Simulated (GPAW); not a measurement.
Entries from a set of simulations; values are calculated unless marked as measured.

```
! title: C K ELNES/XANES of rock-salt (TiC)₁₋ₓ(ZrC)ₓ at x = 0.25 from DFT
! method: X-ray absorption from dipole matrix elements to empty bands, plane-wave PAW PBE (and 2 further levels or steps)
! program: GPAW 26.7.0
! settings of one run: absorber element C, edge K, core hole XCH, cutoff 500 eV, 4×4×4 k-mesh, smearing width 0.1 eV, charge keyword -1 e, hole distance 6.252 Å, k mesh spectrum 6×6×6, empty bands 130, core width tabulated 0.0868 eV
! cost: 6 runs, 38 min in all on 4 MPI ranks of Arm Neoverse V2, shared host (the runs of this entry)
! notes: The holes are only 6.3 Å apart, so the shape is probably not converged with cell size; no larger cell was run here.
! absorber and edge: C K, atom 6 of the ground-state input (counted from 1)
! surroundings: 2 Ti at 2.16 Å, 2 Ti at 2.21 Å and 2 Zr at 2.26 Å (distorted octahedral)
! highest intensity below 16 eV: 4.1 eV above the zero, height 1.93
! photon energy of the zero, with the added terms: 281.2 eV (raw 287.9 eV; uncertain by a few eV)
CELL_PARAMETERS angstrom
0.00000 4.42100 4.42100
4.42100 0.00000 4.42100
4.42100 4.42100 0.00000
ATOMIC_POSITIONS crystal
Ti 0.99996 0.99971 0.99947
C 0.75545 0.25550 0.24349
Ti 0.99999 0.00037 0.49882
C 0.75540 0.25561 0.74358
Ti 0.00009 0.49992 0.99892
C 0.76127 0.73890 0.24918
Ti 0.99974 0.50015 0.49911
C 0.76084 0.73862 0.74925
Zr 0.50019 0.99982 0.99922
C 0.23850 0.26098 0.24930
Zr 0.49982 0.00012 0.49912
C 0.23892 0.26143 0.74914
Ti 0.49982 0.49996 0.99882
C 0.24462 0.74464 0.25450
Ti 0.49975 0.50009 0.49915
C 0.24449 0.74464 0.75428
```

[Logs are printed without paths, hosts, clocks, repeated set-up lines and the standing remarks that a program may print on its own settings, such as how far it seeks lower states.]

[Hosts, paths, dates, database ids (printed as entryN), source tags and the programs' standing remarks are cut or masked in the printed files.]

[Lists of maxima count a maximum above −3 eV only where it reaches 4 % of the highest in the window and stands out from its surroundings by 2 % of it (1.5 % where it reaches 55 %); shoulders and weaker maxima are passed over, and of the rest the first, up to two pre-edge ones and the few strongest are named.]
